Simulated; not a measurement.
# WC (Fm-3m): a soft mode frozen in

Which phase does WC (Fm-3m) fall into along its unstable mode, and how much energy does it gain?

Main program and level: unnamed code; DFT PBEsol, scalar-relativistic, plane waves, PAW.

## Step 1: The structure

The structure is cubic, space group Fm-3m (No. 225). The conventional cell has a = 4.345 Å, b = 4.345 Å, c = 4.345 Å, α = 90.00°, β = 90.00°, γ = 90.00°. Nearest to W lie 6 C at 2.17 Å. C has 6 W at 2.17 Å nearest. Farther neighbours are not listed.

## Step 2: Phonons on a q mesh

The cell comes from relaxations at this level that are not shown. Stability and thermal properties need the whole zone. Linear response on a 4×4×4 q mesh gives force constants as far as a supercell of that size would.

input.yaml reads:

```yaml
crystal:
  lattice:
    - [0.0, 2.1726318679, 2.1726318679]
    - [2.1726318679, 0.0, 2.1726318679]
    - [2.1726318679, 2.1726318679, 0.0]
  atoms:
    - { symbol: W, position: [0.0, 0.0, 0.0] }
    - { symbol: C, position: [0.5, 0.5, 0.5] }
kpoints:
  mp_grid: { grid: [16, 16, 16] }
hamiltonian:
  xc: pbesol
scf:
  occupations: { method: methfessel_paxton, width: 0.15 }
output:
  eigenvalues: true
phonons:
  method: dfpt
  qmesh: [4, 4, 4]
  temperatures: { t_max: 1000, t_step: 50 }
  qpath:
    path:
      - [[0.0, 0.0, 0.0], [0.5, 0.0, 0.5], [0.625, 0.25, 0.625]]
      - [[0.375, 0.375, 0.75], [0.0, 0.0, 0.0], [0.5, 0.5, 0.5], [0.5, 0.25, 0.75], [0.5, 0.0, 0.5]]
    npoints: 10
```

Command:

```
dft run input.yaml --threads 4 --pin off --max-ram 7168MiB --backend cpu --events-out ev --progress --plain --runs-dir out
```

Numbers of over 12 decimals in the logs are rounded to 6 here.

What it wrote:

```text
Engine: dft, aarch64-unknown-linux-gnu
Pseudopotentials: kind: paw
Pseudopotential: W, paw, valence charge 14, recommended cutoff 420 eV (normal), W.paw
Pseudopotential: C, paw, valence charge 4, recommended cutoff 420 eV (normal), C.paw
Functional definition: PBEsol
  exchange = pbesol_x
  correlation = pbesol_c
Crystal: 2 atoms, lattice volume = 20.511 Å³
Basis set: ecut = 420 eV, 411 PW (Γ), exchange–correlation on 48×48×48 points (8 copies of the dense FFT grid, shifted against one another)
Bands: 13, of which v1, the nominal top of the filled ones, is band 9 counted from 1 (8 counted from 0)
Symmetry: 48 space group operations
k-points: 145 of 4096
Non-local potential: W, projectors of the file, l = 0: 3, l = 1: 2, l = 2: 2, l = 3: 1
Non-local potential: C, projectors of the file, l = 0: 2, l = 1: 2, l = 2: 1
PAW form: soft (Blöchl's): semilocal exchange-correlation on the pseudo side does not see the compensation charge
PAW frozen core: W, regenerated for the run's functional, and the local potential with it (the file was generated under x = pbe(κ = 0.804, μ = 0.219515), c = pbe(β = 0.066725))
PAW frozen core: C, regenerated for the run's functional, and the local potential with it (the file was generated under x = pbe(κ = 0.804, μ = 0.219515), c = pbe(β = 0.066725))
PAW one-centre angular grid: W, 590 points (default); XC on 64 Gauss nodes
PAW one-centre angular grid: C, 110 points (default); XC on 64 Gauss nodes
Initial density: superposition of atomic densities (neutral atoms: chi_scale 0, normalization atom), corrected by the library's trained network
Initial wavefunctions: pseudopotential atomic-orbital guess
Functional: x = pbesol(κ = 0.804, μ = 0.123457), c = pbesol(β = 0.046)
SCF iter   1: F=—  HF=-10502.827463 eV  |F-HF|=—  |Δ(HF+E_count)|=         —  Δρ=6.88e-3  dr2=8.35e-3  ethr=1.77e-3  ⟨swp⟩=5.0  Hψ=20476  notcnv=0  defer=95
automatic band count: the SCF goes on with 17 bands, as 13 were too few: the levels above may hold too much charge
preconditioner: auto → none  [metal: Δε(μ)=0.033 eV  Ē_g=14.872 eV  σ=0.150 eV  W_gap=0.18  n_scr=8 (ndim 8)  ℏωp=25.9 eV  f_vac=0.000  D(μ)=1.10/eV (n_scr^D=14)  sad-step TF]
SCF iter   2: F=—  HF=-10502.826429 eV  |F-HF|=—  |Δ(HF+E_count)|=   1.03e-3  S|Δr|=    0.00e0  Δρ=4.48e-3  dr2=3.92e-3  ethr=4.64e-5  ⟨swp⟩=1.0  Hψ=3625  notcnv=0  defer=98
SCF iter   3: F=—  HF=-10502.825628 eV  |F-HF|=—  |Δ(HF+E_count)|=   8.01e-4  S|Δr|=    0.00e0  Δρ=5.32e-4  dr2=4.17e-5  ethr=2.18e-5  ⟨swp⟩=1.9  Hψ=2504  notcnv=0  defer=98
SCF iter   4: F=—  HF=-10502.825611 eV  |F-HF|=—  |Δ(HF+E_count)|=   1.73e-5  S|Δr|=    0.00e0  Δρ=1.11e-4  dr2=1.62e-6  ethr=2.32e-7  ⟨swp⟩=2.5  Hψ=3186  notcnv=0  defer=98
SCF iter   5: F=—  HF=-10502.825610 eV  |F-HF|=—  |Δ(HF+E_count)|=   3.15e-7  S|Δr|=    0.00e0  Δρ=1.73e-5  dr2=4.36e-8  ethr=8.99e-9  ⟨swp⟩=2.2  Hψ=2705  notcnv=0  defer=98
SCF iter   6: F=—  HF=-10502.825610 eV  |F-HF|=—  |Δ(HF+E_count)|=   1.47e-8  S|Δr|=    0.00e0  Δρ=1.81e-6  dr2=1.76e-10  ethr=2.42e-10  ⟨swp⟩=2.4  Hψ=3107  notcnv=0  defer=98
SCF iter   7: F=-10502.825610 eV  HF=-10502.825610 eV  |F-HF|=3.64e-12  |Δ(HF+E_count)|=  1.27e-11  S|Δr|=    0.00e0  Δρ=2.53e-7  dr2=5.76e-12  ethr=1.00e-12  ⟨swp⟩=9.9  Hψ=11865  notcnv=0
SCF 1 converged in 7 iterations: F = -10502.825610 eV  dr2 = 5.76e-12
  greatest PAW one-centre occupation: 1.000 electrons in one spin orbital (limit 2), on the W atom at site 0 (counted from 0), in its partial waves of l = 0
Initial density: read from a saved state, or passed on in memory by an earlier SCF of this step, an earlier step, the calling program or the single point that the run made first
iter 1 solved again at ethr=3.04e-8 eV; its pass at ethr=3.10e-3 eV (dr2=5.46e-6 eV) is discarded
SCF iter   1: F=—  HF=-10502.825610 eV  |F-HF|=—  |Δ(HF+E_count)|=         —  Δρ=3.54e-7  dr2=1.72e-11  ethr=3.04e-8  ⟨swp⟩=3.3  Hψ=14706  notcnv=0
eigensolver tolerance schedule: the retry pair's looser diagonalisation over-reported the residual by 317266.44 of it (diagonalisation noise at an unbounded share of the residual, at the tolerance the schedule requests for it); recorded, not acted on — ethr = c·dr2/N_el stays at c = 1.0e-1
preconditioner: auto → none  [metal: Δε(μ)=0.012 eV  Ē_g=10.041 eV  σ=0.150 eV  W_gap=0.07  n_scr=8 (ndim 8)  ℏωp=25.9 eV  f_vac=0.000  D(μ)=1.10/eV (n_scr^D=14)]
SCF iter   2: F=—  HF=-10502.825610 eV  |F-HF|=—  |Δ(HF+E_count)|=   1.01e-7  S|Δr|=    0.00e0  Δρ=2.84e-7  dr2=1.43e-11  ethr=1.00e-12  ⟨swp⟩=3.6  Hψ=4545  notcnv=0
SCF iter   3: F=-10502.825610 eV  HF=-10502.825610 eV  |F-HF|=0.00e0  |Δ(HF+E_count)|=  3.64e-12  S|Δr|=    0.00e0  Δρ=1.87e-7  dr2=5.64e-12  ethr=1.00e-12  ⟨swp⟩=1.2  Hψ=4715  notcnv=0
SCF 2 converged in 3 iterations: F = -10502.825610 eV  dr2 = 5.64e-12
phonons: the bands overlap, so this run is a metal and interpolates without the dipole-dipole term. If the crystal is really an insulator or semiconductor, its LO-TO splitting is missing
NSCF: frozen V_eff on 145 k-points
NSCF: frozen V_eff on 349 k-points
DFPT response loops at q = (0, 0, 0) (fractional): preconditioner auto → Kerker (q_TF=auto, 2.670 Å⁻¹) (partly filled bands, converged f_vac=0.000); β = 1.00, the filter's whole step (`scf.mixing.beta` (0.50) is not read by the response loops under this deck's `scf.mixing.preconditioner`; to damp them name `kerker` or `kerker_dos`, under which they read `scf.mixing.beta`, and type it under 1.00, their step now; both keys bind the ground state too); Broyden in place of MSR1
NSCF: frozen V_eff on 4352 k-points
DFPT response loops at q = (0, 0, 0.25) (fractional): mixed as the last ones told, above
NSCF: frozen V_eff on 2196 k-points
DFPT response loops at q = (0, 0, -0.5) (fractional): mixed as the last ones told, above
NSCF: frozen V_eff on 2320 k-points
DFPT response loops at q = (0, 0.25, 0.25) (fractional): mixed as the last ones told, above
NSCF: frozen V_eff on 8192 k-points
DFPT response loops at q = (0, 0.25, -0.5) (fractional): mixed as the last ones told, above
NSCF: frozen V_eff on 4352 k-points
DFPT response loops at q = (0, 0.25, -0.25) (fractional): mixed as the last ones told, above
NSCF: frozen V_eff on 1242 k-points
DFPT response loops at q = (0, -0.5, -0.5) (fractional): mixed as the last ones told, above
NSCF: frozen V_eff on 2320 k-points
DFPT response loops at q = (0.25, -0.5, -0.25) (fractional): mixed as the last ones told, above
SCF converged after 7 iterations
Stability not checked: this state was not tested for a lower state beside it, because cold or Methfessel-Paxton smearing, or corrected tetrahedra, fill the levels in a way that the test cannot read (fill_not_monotonic; see scf.lower_state_search)
Free energy (F): -10502.825610 eV
Harris-Foulkes:  -10502.825610 eV  (|F-HF|=3.64e-12)
Internal energy: -10502.825172 eV  (E = F + TS)
E sigma→0 (E₀):  -10502.825501 eV
Entropy (-TS):   -0.000438 eV (-0.219 meV/atom)
Fermi energy:    22.342013 eV
--- Per-component energies (eV) ---
  E_band       = -53.093945
  E_kinetic    = 543.317320
  E_local      = -642.343222  (includes V_loc(G=0)·N_el)
  E_nonlocal   = 29.087338
  E_hartree    = 225.334941
  E_xc         = -314.546214
  E_vxc        = -300.088453  (∫ρ·V_xc dr)
  E_paw        = -8531.162796  (= ΣΔE_a)
  E_vpaw       = -133.736773  (= ΣTr[D̂ρ^β])
  E_aug_tail   = -0.000070  (compensation charges beyond the density's cutoff)
  E_ewald      = -1812.755362
  E_core_change = 0.242893  (= ΣΔE_core)
  E_smearing   = -0.000438  (= −TS)
  E_closure    = 0.000000  (closes the sum)
  Σ components = -10502.825610   (vs F -10502.825610, Δ=0.00e0)
--- Band table (eV; the first three rows and the last of 145) ---
  k-point 0: bands = [... 5 lower, 19.4296, 19.4296, 19.4296, 21.2272, 21.2272, 21.2272, 21.2989, 21.2989, ... 4 higher]
  k-point 1: bands = [... 5 lower, 19.0203, 19.3434, 19.3434, 20.2416, 20.2416, 21.4101, 22.5940, 22.5940, ... 4 higher]
  k-point 2: bands = [... 5 lower, 18.1237, 18.6345, 18.6345, 20.1523, 20.1523, 21.7111, 24.0506, 24.0506, ... 4 higher]
  k-point 144: bands = [... 5 lower, 15.8301, 16.1065, 16.1065, 22.8087, 22.8087, 24.6969, 25.9143, 27.4806, ... 4 higher]
--- Phonons (Γ-DFPT): 2 representative perturbations + reference (Σ response iterations 6) ---
  ASR residual: 1.255e-4 → 0.000e0 eV/Å²; symmetrization residual: 4.640e-8 eV/Å²
  ASR residual per site (eV/Å²): 5.62e-5 1.25e-4
  Γ frequencies (cm⁻¹): 0.00 0.00 0.00 413.03 413.03 413.03
--- Phonons (arbitrary-q DFPT): 8 irreducible q on the 4×4×4 mesh ---
  q = [0.0000, 0.0000, 0.0000] (star 1, of the zone-centre solve; hermiticity 1.31e-8, symmetrization 1.01e-13): -0.00 -0.00 0.00 413.03 413.03 413.03
  q = [0.0000, 0.0000, 0.2500] (star 8, 2 solved perturbations on 2176 of 4096 k-point pairs; hermiticity 8.18e-8, symmetrization 7.41e-14): 62.95 62.95 135.35 549.33 549.33 620.15
  q = [0.0000, 0.0000, -0.5000] (star 4, 2 solved perturbations on 1098 of 4096 k-point pairs; hermiticity 9.31e-15, symmetrization 9.74e-14): 51.82 51.82 137.48 619.62 619.62 690.03
  q = [0.0000, 0.2500, 0.2500] (star 6, 4 solved perturbations in 3616 linear systems a pass and spin channel, the states on 1160 of 4096 k-point pairs; hermiticity 1.07e-7, symmetrization 6.30e-14): 65.97 65.97 99.74 484.61 484.61 656.64
  q = [0.0000, 0.2500, -0.5000] (star 24, 4 solved perturbations in 12544 linear systems a pass and spin channel, the states on 4096 of 4096 k-point pairs; hermiticity 2.76e-7, symmetrization 3.39e-14): -37.78 20.88 51.65 582.33 603.70 640.12
  q = [0.0000, 0.2500, -0.2500] (star 12, 4 solved perturbations in 6672 linear systems a pass and spin channel, the states on 2176 of 4096 k-point pairs; hermiticity 1.38e-7, symmetrization 2.37e-14): 60.25 74.02 133.88 512.50 644.70 677.27
  q = [0.0000, -0.5000, -0.5000] (star 3, 4 solved perturbations in 1940 linear systems a pass and spin channel, the states on 621 of 4096 k-point pairs; hermiticity 2.41e-7, symmetrization 4.37e-14): -153.87 51.06 51.06 535.98 554.86 554.86
  q = [0.2500, -0.5000, -0.2500] (star 6, 4 solved perturbations in 3498 linear systems a pass and spin channel, the states on 1160 of 4096 k-point pairs; hermiticity 1.45e-7, symmetrization 8.00e-14): -95.96 -95.96 118.75 568.74 568.74 656.75
  sum rule: each row above includes the acoustic sum rule's correction from the zone centre's row sums; it moved no ω² by more than (1.69 cm⁻¹)²
  mesh force constants: q→R imaginary residual 6.26e-18; ASR residual 1.255e-4 → 0.000e0 eV/Å²; symmetrization residual 7.994e-15 eV/Å²
  interpolated dispersion: 62 rows × 6 modes
  density of states and harmonic sums: on the 24×24×24 q-mesh, interpolated from the force constants of a 4×4×4 supercell (no non-analytic term)
  largest difference from the sums on the solved wave vectors: F 2.63e-2 eV, S 2.93e-5 and C_V 5.85e-6 eV/K
  zero-point energy: 0.120873 eV/cell   skipped modes (ω ≤ 0): 269, of them read as no rigid motion or as one in doubt: 266 (6.908e-1 modes/cell left out, lowest -153.87 cm⁻¹)   left out of the sums: 1.15e-1 of the cell's modes: C_V's classical limit lies that fraction below 3 k_B per atom; for a crystal, a wire or a layer, F and S can be off by more, and a phonons.interpolated_qmesh denser along its periods is the remedy for the sampling
```

Wall time 3.9 min (4 threads of Arm Neoverse V2, shared host); peak memory 3.1 GiB; 15 min of CPU time.

In the SCF lines HF is the Harris–Foulkes energy and dr2 the Hartree energy of the density residual, in eV; the loop may stop once dr2 is under the threshold and the program's other checks hold. Hψ counts applications of the Hamiltonian.

This step gave:

```
volume per atom                                         : 10.26 Å³
gap on the k-mesh                                       : 0 eV
sum-rule residual before enforcement                    : 1.25e-4 eV/Å²
lowest frequency on the path                            : -153.9 cm⁻¹
point group                                             : m-3m
highest frequency on the path or at a solved wavevector : 690.0 cm⁻¹
highest optical mode at the zone centre (no LO-TO term) : 413.0 cm⁻¹
lowest optical zone-centre mode                         : 413.0 cm⁻¹
lowest mode on the q mesh (acoustic modes at Γ apart)   : -153.9 cm⁻¹
```

Frequencies (cm⁻¹) solved at each irreducible wavevector; negative means imaginary. Frequencies by wavevector, by row:

```
q in reciprocal lattice units  star  mode 1  mode 2  mode 3  mode 4  mode 5  mode 6
                        0 0 0     1       0       0       0     413     413     413
                     0 0 0.25     8      63      63   135.3   549.3   549.3   620.1
                     0 0 -0.5     4    51.8    51.8   137.5   619.6   619.6     690
                  0 0.25 0.25     6      66      66    99.7   484.6   484.6   656.6
                  0 0.25 -0.5    24   -37.8    20.9    51.6   582.3   603.7   640.1
                 0 0.25 -0.25    12    60.2      74   133.9   512.5   644.7   677.3
                  0 -0.5 -0.5     3  -153.9    51.1    51.1     536   554.9   554.9
              0.25 -0.5 -0.25     6     -96     -96   118.8   568.7   568.7   656.8
```

Interpolated from a 4×4×4 q mesh. Phonon branches along the path, in cm⁻¹:

```
    point  branch 1  branch 2  branch 3  branch 4  branch 5  branch 6
        Γ         0         0         0       413       413       413
  halfway        66        66       100       485       485       657
        X      -154        51        51       536       555       555
  halfway      -133        19        36       547       568       582
        U       -81       -36        48       559       601       633
jump to K       -81       -36        48       559       601       633
  halfway        58        85       140       491       613       657
        Γ         0         0         0       413       413       413
  halfway        63        63       135       549       549       620
        L        52        52       138       620       620       690
  halfway        13        56        84       596       610       668
        W       -96       -96       119       569       569       657
  halfway      -120       -77        82       555       564       611
        X      -154        51        51       536       555       555
```

The phonon branches as a text plot (rows in cm⁻¹):

```
    672 |      *           ******             *************
    637 |    ** **       ******* *          **    **       ***
    602 |         **    ***     *             ***********     *
    567 |   *       ********     ***       * *          *********
    532 |        *** ***    ***   **      ***                  **
    497 |  *   **              ***  *
    461 |   ***                   ***    **
    426 |***                        *****
    391 |
    356 |
    321 |
    286 |
    250 |
    215 |
    180 |
    145 |                    *****          *******
    110 |   ****            *     **      **       ***  ******
     75 |  ******          * ********    ******    *****      *
     39 | **    *********** *    *****  **     *********       **
      4 |*             *   *          **              *
    -31 |               ****                            *
    -66 |        *        *                            **     *
   -101 |         **    **                               *****
   -136 |           ****                                      ***
         Γ           X  U|K            Γ         L        W     X
```

Symmetry leaves 8 wavevectors to solve. The lowest mode among them, the acoustic zeros apart, lies at q = (0, -0.5, -0.5) and is imaginary, 153.9i cm⁻¹, so the energy falls along it.

## Step 3: The mode frozen in, largest atomic shift 0 Å

The mode followed lies at q = (0.25, -0.5, -0.25) with frequency 96.0i cm⁻¹ and is 2-fold degenerate, one of the unstable modes though not the softest. At small amplitude the distorted cell has space group no. 70 by a symmetry search on the positions. The undistorted cell that holds it gives the zero of energy on the same k mesh.

System of this step: WC. It takes space group Fm-3m (No. 225, cubic). Conventional cell: a = 4.345 Å, b = 4.345 Å, c = 4.345 Å, α = 90.00°, β = 90.00°, γ = 90.00°. Nearest to W lie 6 C at 2.17 Å. Nearest to C lie 6 W at 2.17 Å. Farther neighbours are not listed.

input.yaml reads:

```yaml
crystal:
  lattice:
    - [0.0, 0.0, -4.3452637359]
    - [4.3452637359, 0.0, 0.0]
    - [2.1726318679, -4.3452637359, -2.1726318679]
  atoms:
    - { symbol: W, position: [0.5, 0.5, 0.0] }
    - { symbol: W, position: [0.0, 0.0, 0.0] }
    - { symbol: W, position: [0.25, 0.75, 0.5] }
    - { symbol: W, position: [0.75, 0.25, 0.5] }
    - { symbol: C, position: [0.5, 0.0, 0.0] }
    - { symbol: C, position: [0.0, 0.5, 0.0] }
    - { symbol: C, position: [0.25, 0.25, 0.5] }
    - { symbol: C, position: [0.75, 0.75, 0.5] }
kpoints:
  mp_grid: { grid: [8, 8, 8] }
hamiltonian:
  xc: pbesol
scf:
  occupations: { method: methfessel_paxton, width: 0.15 }
output:
  forces: true
  stress: true
  eigenvalues: true
```

What it wrote:

```text
[...]
Crystal: 8 atoms, lattice volume = 82.044 Å³
Basis set: ecut = 420 eV, 1591 PW (Γ), exchange–correlation on 60×60×72 points (8 copies of the dense FFT grid, shifted against one another)
Bands: 44, of which v1, the nominal top of the filled ones, is band 36 counted from 1 (35 counted from 0)
Symmetry: 64 space group operations
[...]
k-points: 59 of 512
[...]
k-point 0: bands = [... 32 lower, 19.7882, 21.2219, 21.2239, 21.2239, 21.3022, 21.3025, 22.8094, 22.8094, ... 4 higher]
  k-point 1: bands = [... 32 lower, 19.6565, 19.6565, 21.3639, 21.6176, 21.6176, 21.7625, 21.7625, 23.1146, ... 4 higher]
  k-point 2: bands = [... 32 lower, 19.3503, 19.3503, 20.7826, 20.7826, 21.5423, 22.4733, 22.4733, 22.8762, ... 4 higher]
  k-point 58: bands = [... 32 lower, 22.5849, 22.5849, 22.5849, 22.5849, 23.1148, 23.1148, 23.1148, 23.1148, ... 4 higher]
[key lines of the parts left out:]
SCF converged after 6 iterations
Free energy (F): -42011.300306 eV
Fermi energy:    22.322543 eV
P = ⅓ Tr σ = 0.0222 GPa (0.222 kbar)
```

Wall time 3.7 s (4 threads); peak memory 0.47 GiB.

Numbers from this step:

```yaml
pressure: 0.02224 GPa
energy_from_the_undistorted_cell: 0 meV/atom
```

The run ends at a pressure of 0.02 GPa.

## Step 4: The mode frozen in, largest atomic shift 0.14 Å

The atoms are moved along the unstable eigenvector, the largest shift by 0.14 Å, with the cell fixed.

input.yaml, the sections that differ from step 3:

```yaml
crystal:
  lattice:
    - [0.0, 0.0, -4.3452637359]
    - [4.3452637359, 0.0, 0.0]
    - [2.1726318679, -4.3452637359, -2.1726318679]
  atoms:
    - { symbol: W, position: [0.4772177351, 0.5227822649, 0.0] }
    - { symbol: W, position: [0.0227822649, -0.0227822649, 0.0] }
    - { symbol: W, position: [0.2272177351, 0.7727822649, 0.5] }
    - { symbol: W, position: [0.7727822649, 0.2272177351, 0.5] }
    - { symbol: C, position: [0.5205531762, 0.0205531762, 0.0] }
    - { symbol: C, position: [-0.0205531762, 0.4794468238, 0.0] }
    - { symbol: C, position: [0.2705531762, 0.2705531762, 0.5] }
    - { symbol: C, position: [0.7294468238, 0.7294468238, 0.5] }
# kpoints, hamiltonian, scf, output: as in step 3
```

What it wrote:

```text
[...]
Crystal: 8 atoms, lattice volume = 82.044 Å³
Basis set: ecut = 420 eV, 1591 PW (Γ), exchange–correlation on 60×60×72 points (8 copies of the dense FFT grid, shifted against one another)
Bands: 44, of which v1, the nominal top of the filled ones, is band 36 counted from 1 (35 counted from 0)
Symmetry: 8 space group operations
[...]
k-points: 95 of 512
[...]
k-point 0: bands = [... 32 lower, 19.9277, 20.9070, 20.9943, 21.2189, 21.2638, 21.3352, 22.4878, 22.7663, ... 4 higher]
  k-point 1: bands = [... 32 lower, 19.3615, 19.7937, 21.1132, 21.3835, 21.6411, 21.6755, 22.3101, 22.7724, ... 4 higher]
  k-point 2: bands = [... 32 lower, 18.9881, 19.4850, 20.6026, 20.7622, 22.1779, 22.2838, 22.4650, 23.0229, ... 4 higher]
  k-point 94: bands = [... 32 lower, 21.8160, 21.8160, 22.9950, 22.9950, 23.2782, 23.2782, 23.4937, 23.4937, ... 4 higher]
[key lines of the parts left out:]
SCF converged after 6 iterations
Free energy (F): -42011.364694 eV
Fermi energy:    22.012338 eV
P = ⅓ Tr σ = 0.3200 GPa (3.200 kbar)
```

Wall time 4.2 s (4 threads); peak memory 0.54 GiB; 16 s of CPU time.

This step gave:

```yaml
pressure: 0.3200 GPa
energy_from_the_undistorted_cell: -7.957 meV/atom
```

The energy, extrapolated to zero smearing, is -7.96 meV/atom against the undistorted cell.

The run ends at a pressure of 0.32 GPa, with forces up to 0.16 eV/Å.

(Part 1 of 3 ends here.)

[Logs are printed without paths, hosts, clocks, repeated set-up lines and the standing remarks that a program may print on its own settings, such as how far it seeks lower states.]

[Hosts, paths, dates, database ids (printed as entryN), source tags and the programs' standing remarks are cut or masked in the printed files.]
